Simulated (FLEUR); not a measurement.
**free-standing square Ni monolayer, spacing 2.778 A: from one collinear state to anisotropy, exchange couplings and spiral energies**

Wanted: anisotropy, exchange couplings and spiral energies for free-standing square Ni monolayer, spacing 2.778 A, with the cost of each step.

Main program and level: FLEUR MaX-R8.1; LDA (VWN); all-electron FLAPW film, Dirac cores, scalar-relativistic bands.

## 1. Starting point

The cell holds 1 atom: 1 Ni. Cell: a = 2.778 Å, b = 2.778 Å, c = 14.000 Å, α = 90.0°, β = 90.0°, γ = 90.0°. Model lattice. Vacuum lies along c.

## 2. Reference state

The force theorems are single passes in this state's potential, so it has to be converged first.

No symmetry is used, so that later steps may turn the spins freely; k and −k are joined. FLEUR takes the sheet as a true film: the images along c are dropped, heights are typed in bohr, and the vacuum on both sides is semi-infinite. inpgen writes inp.xml from crystal.txt; cutoffs, mixing, functional, smearing and local orbitals are then set in the file. The k list scf (kpts.xml, not shown) is a Γ-centred 12×12×1 mesh; where the ranks do not divide the number of points, some are split in two of half the weight.

Contents of inp.xml:

```
<?xml version="1.0" encoding="UTF-8" standalone="no"?>
<fleurInput fleurInputVersion="0.39">
   <comment>
      Ni
   </comment>
   <calculationSetup>
      <cutoffs Kmax="3.6" Gmax="10.8" GmaxXC="10.8" numbands="0"/>
      <scfLoop itmax="120" minDistance="0.00002" maxIterBroyd="15" imix="Anderson" alpha="0.03" precondParam="0.0" spinf="2.0" sdNocoIR="T"/>
      <coreElectrons ctail="F" frcor="F" kcrel="0" coretail_lmax="0"/>
      <xcFunctional name="vwn" relativisticCorrections="F"/>
      <magnetism jspins="2" l_noco="F" l_ss="F">
         <qss>0.0 0.0 0.0</qss>
         <mtNocoParams l_mperp="F" l_mtNocoPot="F" l_relaxSQA="F" mag_mixing_scheme="0" mix_RelaxWeightOffD="1.0" l_constrained="F" mix_constr="1.0"/>
         <sourceFreeMag l_sourceFree="F" l_scaleMag="F" mag_scale="1.0"/>
      </magnetism>
      <soc l_soc="F" theta="0.0" phi="0.0" spav="F"/>
      <expertModes spex="0" secvar="F"/>
      <geometryOptimization l_f="F" forcealpha="1.0" forcemix="BFGS" epsdisp="0.00001" epsforce="0.00001"/>
      <ldaU l_linMix="F" mixParam="0.05" spinf="1.0"/>
   </calculationSetup>
   <cell>
      <bzIntegration valenceElectrons="18.0" mode="hist" fermiSmearingEnergy="0.00183747">
         <kPointListSelection listName="scf"/>
         <xi:include xmlns:xi="http://www.w3.org/2001/XInclude" href="kpts.xml"> </xi:include>
      </bzIntegration>
      <xi:include xmlns:xi="http://www.w3.org/2001/XInclude" href="sym.xml"> </xi:include>
      <filmLattice scale="1.0" dVac="5.78" dTilda="8.28">
         <bravaisMatrixFilm>
            <row-1>    5.2496591741387997     0.0000000000000000</row-1>
            <row-2>    0.0000000000000000     5.2496591741387997</row-2>
         </bravaisMatrixFilm>
         <vacuumEnergyParameters vacuum="1" spinUp="-.25" spinDown="-.25"/>
         <vacuumEnergyParameters vacuum="2" spinUp="-.25" spinDown="-.25"/>
      </filmLattice>
   </cell>
   <atomSpecies>
      <species name="Nickel (Ni1.000" element="Ni" atomicNumber="28">
         <mtSphere radius="2.49" gridPoints="823" logIncrement="0.015"/>
         <atomicCutoffs lmax="6" lnonsphr="6"/>
         <electronConfig flipSpins="F">
            <coreConfig>(1s1/2) (2s1/2) (2p1/2) (2p3/2)</coreConfig>
            <valenceConfig>(3s1/2) (3p1/2) (3p3/2) (4s1/2) (3d3/2) (3d5/2)</valenceConfig>
            <stateOccupation state="(3d3/2)" spinUp="1.6" spinDown="1.6"/>
            <stateOccupation state="(3d5/2)" spinUp="2.9" spinDown="1.9"/>
         </electronConfig>
         <energyParameters s="4" p="4" d="3" f="4"/>
         <lo type="SCLO" l="0" n="3" eDeriv="0"/>
         <lo type="SCLO" l="1" n="3" eDeriv="0"/>
      </species>
   </atomSpecies>
   <atomGroups>
      <atomGroup species="Nickel (Ni1.000">
         <filmPos label="                   1">.0000000000 .0000000000 .0000000000</filmPos>
         <force calculate="T" relaxXYZ="TTT"/>
         <nocoParams  alpha="0.0" beta="0.0"/>
      </atomGroup>
   </atomGroups>
   <output dos="F" band="F" slice="F">
      <bandDOS minEnergy="-.5*Htr" maxEnergy="0.5*Htr" sigma="0.015" storeEVData="T"/>
      <plotting iplot="0" polar="F">
         <plot TwoD="T" vec1="  1.0  0.0  0.0" vec2="  0.0  1.0  0.0" vec3="  0.0  0.0  1.0" zero="  0.0  0.0 -0.5" file="plot"/>
      </plotting>
      <moessbauerParams electricFieldGradient="F" isomerShift="F" coreHyperfine="F" valenceHyperfine="F"/>
   </output>
</fleurInput>
```

Contents of crystal.txt:

```
Ni
&input film=T cartesian=F /
2.77800000000  0.00000000000  0.00000000000
0.00000000000  2.77800000000  0.00000000000
0.00000000000  0.00000000000  1.00000000000
1.8897261246
1.0 1.0 1.0

1
28 0.00000000000  0.00000000000  0.00000000000 : 1.000

&kpt div1=12 div2=12 div3=1 gamma=T /
```

Run with:

```
OMP_NUM_THREADS=1 inpgen -f crystal.txt -nosym -noco > inpgen.log  # inp.xml is then edited as shown
OMP_NUM_THREADS=1 mpirun -n 4 fleur_MPI > fleur.log
```

The log of the run:

```text
Welcome to FLEUR        (www.flapw.de)
      MaX-Release 8.1          (www.max-centre.eu)

 ========== k-point set info ==========
 Selected k-point list: scf
 k-point list type: mesh
 0 x 0 x 0
 Number of k points: 76

 ------------Calculation Setup---------------------------
 Number of MPI-tasks      :            4
 Number of PE/node        :            4
 Number of OMP-threads    :            1
 k-points in parallel     :            4
 pe's per k-point         :            1
 No of k-point loops      :           19
 Eigenvalue solver        :       lapack
 Number of basis functions:          206
 Approximate size of matrices (H+S) per k-point:         0.001 GB
 --------------------------------------------------------
 Complex matrix made real
 Complex matrix made real
 Iteration:     1   Distance:      32.43365634 me/bohr^3
 Iteration:     2   Distance:      25.38748650 me/bohr^3
 Iteration:     3   Distance:       7.56185961 me/bohr^3
 Iteration:     4   Distance:       6.39604467 me/bohr^3
 Iteration:     5   Distance:       2.39530156 me/bohr^3
 Iteration:     6   Distance:       2.60170867 me/bohr^3
 Iteration:     7   Distance:       1.73850146 me/bohr^3
 Iteration:     8   Distance:       1.66119404 me/bohr^3
 Iteration:     9   Distance:       0.32076185 me/bohr^3
 Iteration:    10   Distance:       0.28816540 me/bohr^3
 Iteration:    11   Distance:       0.15218909 me/bohr^3
 Iteration:    12   Distance:       0.10635817 me/bohr^3
 Iteration:    13   Distance:       0.07416221 me/bohr^3
 Iteration:    14   Distance:       0.02500727 me/bohr^3
 Iteration:    15   Distance:       0.00574910 me/bohr^3
 Iteration:    16   Distance:       0.00551606 me/bohr^3
 Iteration:    17   Distance:       0.00412190 me/bohr^3
 Iteration:    18   Distance:       0.00350340 me/bohr^3
 Iteration:    19   Distance:       0.00033004 me/bohr^3
 Iteration:    20   Distance:       0.00032092 me/bohr^3
 Iteration:    21   Distance:       0.00015862 me/bohr^3
 Iteration:    22   Distance:       0.00005218 me/bohr^3
 Iteration:    23   Distance:       0.00004991 me/bohr^3
 Iteration:    24   Distance:       0.00000945 me/bohr^3

 ********************************************************************
 Run finished successfully
 Stop message:
   all done
 ********************************************************************

--- out.xml (last complete iteration) ---
<iteration numberForCurrentRun="   24" overallNumber="   24">
         <energyParameters units="Htr">
            <atomicEP atomType="1" spin="1" branch="4s" branchLowest="-3.95" branchHighest="0.78" value="-0.2264257791"/>
            <atomicEP atomType="1" spin="1" branch="4p" branchLowest="-2.51" branchHighest="1.32" value="-0.0647290798"/>
            <atomicEP atomType="1" spin="1" branch="3d" branchLowest="-9.99" branchHighest="-0.18" value="-0.2415334603"/>
            <atomicEP atomType="1" spin="1" branch="4f" branchLowest="-9.99" branchHighest="2.68" value="0.2704131330"/>
            <loAtomicEP atomType="1" spin="1" branch="3s" branchLowest="-35.87" branchHighest="-3.95" value="-3.9494765442"/>
            <loAtomicEP atomType="1" spin="1" branch="3p" branchLowest="-30.88" branchHighest="-2.51" value="-2.5106535858"/>
            <vacuumEP vacuum="1" spin="1" vzIR="-0.2057376165" vzInf="-0.0000234857" value="-0.2500234857"/>
            <vacuumEP vacuum="2" spin="1" vzIR="-0.2057376165" vzInf="-0.0000234857" value="-0.2500234857"/>
            <atomicEP atomType="1" spin="2" branch="4s" branchLowest="-3.91" branchHighest="0.80" value="-0.2222688752"/>
            <atomicEP atomType="1" spin="2" branch="4p" branchLowest="-2.47" branchHighest="1.34" value="-0.0630402373"/>
            <atomicEP atomType="1" spin="2" branch="3d" branchLowest="-9.99" branchHighest="-0.14" value="-0.2085759696"/>
            <atomicEP atomType="1" spin="2" branch="4f" branchLowest="-9.99" branchHighest="2.70" value="0.2703303864"/>
            <loAtomicEP atomType="1" spin="2" branch="3s" branchLowest="-35.85" branchHighest="-3.91" value="-3.9086348218"/>
            <loAtomicEP atomType="1" spin="2" branch="3p" branchLowest="-30.86" branchHighest="-2.47" value="-2.4709969617"/>
            <vacuumEP vacuum="1" spin="2" vzIR="-0.2079886951" vzInf="-0.0000234857" value="-0.2500234857"/>
            <vacuumEP vacuum="2" spin="2" vzIR="-0.2079886951" vzInf="-0.0000234857" value="-0.2500234857"/>
         </energyParameters>
         <bandgap value="0.0000000067" units="eV"/>
         <sumValenceSingleParticleEnergies value="-25.1607125653" units="Htr"/>
         <FermiEnergy value="-0.1970131302" units="Htr"/>
         <valenceDensity>
            <mtCharges spin="1">
               <mtCharge atomType="1" total="8.9753218" s="1.2278440" p="3.0546339" d="4.6894073" f="0.0025089"/>
            </mtCharges>
            <mtCharges spin="2">
               <mtCharge atomType="1" total="7.9837146" s="1.2247042" p="3.0602879" d="3.6953311" f="0.0025068"/>
            </mtCharges>
            <spinDependentCharge spin="1" total="9.4794461" interstitial="0.4386487" mtSpheres="8.9753218" vacuum1="0.0327378" vacuum2="0.0327378"/>
            <spinDependentCharge spin="2" total="8.5205541" interstitial="0.4635115" mtSpheres="7.9837146" vacuum1="0.0366640" vacuum2="0.0366640"/>
            <totalCharge value="18.0000001667"/>
         </valenceDensity>
         <coreStates atomType="     1" atomicNumber=" 28" spin="1" kinEnergy="    675.3019261828" eigValSum="   -429.5014896686" lostElectrons=" 0.000000">
            <state n="1" l="0" j="0.5" energy="-300.9741521508" weight="1.0000000000"/>
            <state n="2" l="0" j="0.5" energy="-35.8693618564" weight="1.0000000000"/>
            <state n="2" l="1" j="0.5" energy="-31.3132970978" weight="1.0000000000"/>
            <state n="2" l="1" j="1.5" energy="-30.6723392818" weight="2.0000000000"/>
         </coreStates>
         <coreStates atomType="     1" atomicNumber=" 28" spin="2" kinEnergy="    675.4922174662" eigValSum="   -429.4284098579" lostElectrons=" 0.000000">
            <state n="1" l="0" j="0.5" energy="-300.9739051582" weight="1.0000000000"/>
            <state n="2" l="0" j="0.5" energy="-35.8473568323" weight="1.0000000000"/>
            <state n="2" l="1" j="0.5" energy="-31.2966825176" weight="1.0000000000"/>
            <state n="2" l="1" j="1.5" energy="-30.6552326749" weight="2.0000000000"/>
         </coreStates>
         <allElectronCharges>
            <spinDependentCharge spin="1" total="14.4794461" interstitial="0.4386487" mtSpheres="13.9753218" vacuum1="0.0327378" vacuum2="0.0327378"/>
            <spinDependentCharge spin="2" total="13.5205541" interstitial="0.4635115" mtSpheres="12.9837146" vacuum1="0.0366640" vacuum2="0.0366640"/>
            <totalCharge value="28.0000001668"/>
         </allElectronCharges>
         <magneticMomentsInMTSpheres units="muBohr">
            <globalMagMoment atomType="1" vec="0.00000   0.00000   0.99161"/>
            <localMagMoment atomType="1" vec="0.00000   0.00000   0.99161"/>
         </magneticMomentsInMTSpheres>
         <moessbauerParams unitsHFF="kG" unitsIS="e/bohr^3" unitsEFG="Htr/bohr^2">
         </moessbauerParams>
         <totalEnergy value="    -1518.2926462609" units="Htr">
            <sumOfEigenvalues value="     -884.0906120918">
               <coreElectrons value="-858.9298995265"/>
               <valenceElectrons value="-25.1607125653"/>
            </sumOfEigenvalues>
            <densityCoulombPotentialIntegral value="-2344.9197818838"/>
            <densityEffectivePotentialIntegral value="-2425.6625682203"/>
            <chargeDenXCDenIntegral value="-60.9873691597"/>
            <FockExchangeEnergyValence value="0.0000000000"/>
            <FockExchangeEnergyCore value="0.0000000000"/>
            <atomTypeDependentContributions atomType="1">
               <electronNucleiInteractionDifferentMTs value="1822.1509226491"/>
               <MadelungTerm value="-4.2664196387"/>
            </atomTypeDependentContributions>
            <tkbTimesEntropy value="0.0015028222"/>
            <freeEnergy value="-1518.2941490831"/>
            <extrapolationTo0K value="-1518.2933976720"/>
         </totalEnergy>
         <densityConvergence units="me/bohr^3">
            <chargeDensity spin="1" distance="0.0000009948"/>
            <chargeDensity spin="2" distance="0.0000090134"/>
            <overallChargeDensity distance="0.0000086747"/>
            <spinDensity distance="0.0000094452"/>
         </densityConvergence>
      </iteration>
```

Run time: 28 s. Hardware: 4 MPI ranks of Arm Neoverse V1, shared host; peak memory 0.51 GiB; 1.9 min of CPU time.

This step gave:

| Quantity | Value |
| --- | --- |
| free energy | -41314.8885 eV |
| program's band gap on this mesh (in a metal only a level spacing) | 6.70e-9 eV |
| magnetization | 0.9589 μB |
| final state | ferromagnetic |
| largest moment | 0.9916 μB |

After 24 cycles the largest moment stands at 0.992 μB.

## 3. Energy against the direction of the moments

Anisotropy is a small difference, so it is taken from sums over occupied states at a frozen potential, where most errors cancel.

One pass with spin–orbit coupling for each direction, from the saved density. Inversion lets half of the mesh serve, which the program's warning doesn't know. The k list mae (kpts.xml, not shown) is a Γ-centred 23×23×1 mesh.

inp.xml: that of step 2 with these lines changed.

```diff
@@ -6,4 +6,4 @@
    <calculationSetup>
-      <cutoffs Kmax="3.6" Gmax="10.8" GmaxXC="10.8" numbands="0"/>
-      <scfLoop itmax="120" minDistance="0.00002" maxIterBroyd="15" imix="Anderson" alpha="0.03" precondParam="0.0" spinf="2.0" sdNocoIR="T"/>
+      <cutoffs Kmax="3.6" Gmax="10.8" GmaxXC="10.8" numbands="42"/>
+      <scfLoop itmax="1" minDistance="0.00002" maxIterBroyd="15" imix="Anderson" alpha="0.03" precondParam="0.0" spinf="2.0" sdNocoIR="T"/>
       <coreElectrons ctail="F" frcor="F" kcrel="0" coretail_lmax="0"/>
@@ -15,3 +15,3 @@
       </magnetism>
-      <soc l_soc="F" theta="0.0" phi="0.0" spav="F"/>
+      <soc l_soc="T" theta="0.0" phi="0.0" spav="F"/>
       <expertModes spex="0" secvar="F"/>
@@ -22,3 +22,3 @@
       <bzIntegration valenceElectrons="18.0" mode="hist" fermiSmearingEnergy="0.00183747">
-         <kPointListSelection listName="scf"/>
+         <kPointListSelection listName="mae"/>
          <xi:include xmlns:xi="http://www.w3.org/2001/XInclude" href="kpts.xml"> </xi:include>
@@ -64,2 +64,5 @@
    </output>
+   <forceTheorem>
+      <MAE theta="0.0 1.5707963 1.5707963" phi="0.0 0.0 1.5707963"/>
+   </forceTheorem>
 </fleurInput>
```

Run with:

```
OMP_NUM_THREADS=1 mpirun -n 4 fleur_MPI -warn_only > fleur.log
```

The log of the run:

```text
[banner, memory and clock lines left out]
Welcome to FLEUR        (www.flapw.de)
      MaX-Release 8.1          (www.max-centre.eu)
************FLEUR-Warning*****************
Error message: k-point set is not compatible to missing time-reversal symmetry in calculation.
Error occurred in subroutine: gen_bz
Error from PE:0/4
Other PEs with error messages:
     1-k-point set is not compatible to missing time-reversal symmetry in calculation.
*****************************************

 ========== k-point set info ==========
 Selected k-point list: mae
 k-point list type: mesh
 0 x 0 x 0
 Number of k points: 268

 [... set-up left out ...]
 ********************************************************************
 Run finished successfully
 Stop message:
   Forcetheorem MAE
 ********************************************************************

--- out.xml (force theorem) ---
<Forcetheorem_MAE Angles="3" units="Htr">
            <Angle theta="0.0000000" phi="0.0000000" ev-sum="-25.161435756"/>
            <Angle theta="1.5707963" phi="0.0000000" ev-sum="-25.161565819"/>
            <Angle theta="1.5707963" phi="1.5707963" ev-sum="-25.161565819"/>
         </Forcetheorem_MAE>
```

Elapsed: 11 s, on 4 MPI ranks; peak memory 0.45 GiB; 43 s of CPU time.

Anisotropy energies, by row:

```
axis  x  y  z  band energy less the first axis' (meV a cell)
   z  0  0  1                                              0
   x  1  0  0                                         -3.539
   y  0  1  0                                         -3.539
```

Shape anisotropy is not in these numbers.

## 4. Cone spirals

A narrow cone is a small rotation, for which the force theorem holds; spirals of any q fit in this cell.

All spins tilt by 20° and precess with wavevector q. The points are the irreducible ones of a 6×6×1 mesh. The k list spirals (kpts.xml, not shown) is a Γ-centred 24×24×1 mesh.

inp.xml: that of step 3 with these lines changed.

```diff
@@ -6,3 +6,3 @@
    <calculationSetup>
-      <cutoffs Kmax="3.6" Gmax="10.8" GmaxXC="10.8" numbands="42"/>
+      <cutoffs Kmax="3.6" Gmax="10.8" GmaxXC="10.8" numbands="0"/>
       <scfLoop itmax="1" minDistance="0.00002" maxIterBroyd="15" imix="Anderson" alpha="0.03" precondParam="0.0" spinf="2.0" sdNocoIR="T"/>
@@ -10,3 +10,3 @@
       <xcFunctional name="vwn" relativisticCorrections="F"/>
-      <magnetism jspins="2" l_noco="F" l_ss="F">
+      <magnetism jspins="2" l_noco="T" l_ss="T">
          <qss>0.0 0.0 0.0</qss>
@@ -15,3 +15,3 @@
       </magnetism>
-      <soc l_soc="T" theta="0.0" phi="0.0" spav="F"/>
+      <soc l_soc="F" theta="0.0" phi="0.0" spav="F"/>
       <expertModes spex="0" secvar="F"/>
@@ -22,3 +22,3 @@
       <bzIntegration valenceElectrons="18.0" mode="hist" fermiSmearingEnergy="0.00183747">
-         <kPointListSelection listName="mae"/>
+         <kPointListSelection listName="spirals"/>
          <xi:include xmlns:xi="http://www.w3.org/2001/XInclude" href="kpts.xml"> </xi:include>
@@ -54,3 +54,3 @@
          <force calculate="T" relaxXYZ="TTT"/>
-         <nocoParams  alpha="0.0" beta="0.0"/>
+         <nocoParams  alpha="0.0" beta="0.3490659"/>
       </atomGroup>
@@ -65,3 +65,14 @@
    <forceTheorem>
-      <MAE theta="0.0 1.5707963 1.5707963" phi="0.0 0.0 1.5707963"/>
+      <spinSpiralDispersion>
+         <q>0.00000000 0.00000000 0.00000000</q>
+         <q>0.00000000 0.16666667 0.00000000</q>
+         <q>0.00000000 0.33333333 0.00000000</q>
+         <q>0.00000000 0.50000000 0.00000000</q>
+         <q>0.16666667 0.16666667 0.00000000</q>
+         <q>0.16666667 0.33333333 0.00000000</q>
+         <q>0.16666667 0.50000000 0.00000000</q>
+         <q>0.33333333 0.33333333 0.00000000</q>
+         <q>0.33333333 0.50000000 0.00000000</q>
+         <q>0.50000000 0.50000000 0.00000000</q>
+      </spinSpiralDispersion>
    </forceTheorem>
```

The log of the run:

```text
[banner, memory and clock lines left out]
Welcome to FLEUR        (www.flapw.de)
      MaX-Release 8.1          (www.max-centre.eu)
 qss = 0 ; not a spin-spiral!

 ========== k-point set info ==========
 Selected k-point list: spirals
 k-point list type: mesh
 0 x 0 x 0
 Number of k points: 576

 [... set-up left out ...]
 ********************************************************************
 Run finished successfully
 Stop message:
   Forcetheorem:SpinSpiralDispersion
 ********************************************************************

--- out.xml (force theorem) ---
<Forcetheorem_SSDISP qvectors="10" units="Htr">
            <Entry q="1" ev-sum="-25.1605187"/>
            <Entry q="2" ev-sum="-25.1604392"/>
            <Entry q="3" ev-sum="-25.1603017"/>
            <Entry q="4" ev-sum="-25.1602583"/>
            <Entry q="5" ev-sum="-25.1603527"/>
            <Entry q="6" ev-sum="-25.1602309"/>
            <Entry q="7" ev-sum="-25.1601900"/>
            <Entry q="8" ev-sum="-25.1601393"/>
            <Entry q="9" ev-sum="-25.1600865"/>
            <Entry q="10" ev-sum="-25.1600653"/>
         </Forcetheorem_SSDISP>
```

Run time: 2.5 min. Hardware: 4 MPI ranks; peak memory 0.66 GiB; 10 min of CPU time.

Spiral energies, by row:

```
    q1      q2  q3  band energy less that at q = 0 (meV a cell)
     0       0   0                                            0
     0  0.1667   0                                        2.163
     0  0.3333   0                                        5.905
     0     0.5   0                                        7.086
0.1667  0.1667   0                                        4.517
0.1667  0.3333   0                                        7.831
0.1667     0.5   0                                        8.944
0.3333  0.3333   0                                        10.32
0.3333     0.5   0                                        11.76
   0.5     0.5   0                                        12.34
```

[end of part 1 of 2]

[Logs and program files are shortened in this print: banners, set-up blocks, solver, clock and traceback lines can be left out without a mark of their own.]

[Logs are printed without paths, hosts, clocks, repeated set-up lines and the standing remarks that a program may print on its own settings, such as how far it seeks lower states.]

[Hosts, paths, dates, database ids (printed as entryN), source tags and the programs' standing remarks are cut or masked in the printed files.]

[Where a cell is said to come from a database of computed structures, the database is the Materials Project.]
